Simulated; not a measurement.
Records of electronic-structure calculations.

```
! title: The 2H-WSSe bilayer (2H stacking) between two gates
! method: plane-wave DFT, PBE-D3(BJ), built-in PAW (and 2 further levels or steps)
! program: unnamed code
! settings of one run: cutoff 420 eV, 24×24×1 k-mesh, Fermi-Dirac occupations, smearing width 0.02585 eV, 2 layers, stack 2H-WSSe bilayer (2H stacking), gates two, opposite, displacement field 0, PAW set soft 2, distance from the layer to a gate 5 Å
! cost: 8 runs, 12 min in all on 4 threads of Arm Neoverse V1, shared host (the runs of this entry)
! notes: The program’s warnings: xc potential rough in thin density. Spin-orbit coupling is left out, which matters for the bands of elements this heavy.
! gap with uncharged gates: 1.01 eV
! electrostatic distance between the gates: 8.79 Å
! geometric distance between the gates: 19.5 Å
! gap at 3.62 V/nm: 0.754 eV
CELL_PARAMETERS angstrom
3.21826 0.00000 0.00000
-1.60913 2.78710 0.00000
0.00000 0.00000 49.80118
ATOMIC_POSITIONS crystal
Se 0.33333 0.66667 0.40461
W 0.00000 0.00000 0.43912
S 0.33333 0.66667 0.47008
Se 0.00000 0.00000 0.52990
W 0.33333 0.66667 0.56440
S 0.00000 0.00000 0.59539
```

[Logs are printed without paths, hosts, clocks, repeated set-up lines and the standing remarks that a program may print on its own settings, such as how far it seeks lower states.]

[Hosts, paths, dates, database ids (printed as entryN), source tags and the programs' standing remarks are cut or masked in the printed files.]

[Maps of the electrostatic potential energy from the program leave out the sawtooth potential of an applied field or a dipole correction, so their vacuum need not be flat; planar profiles and work functions include it.]
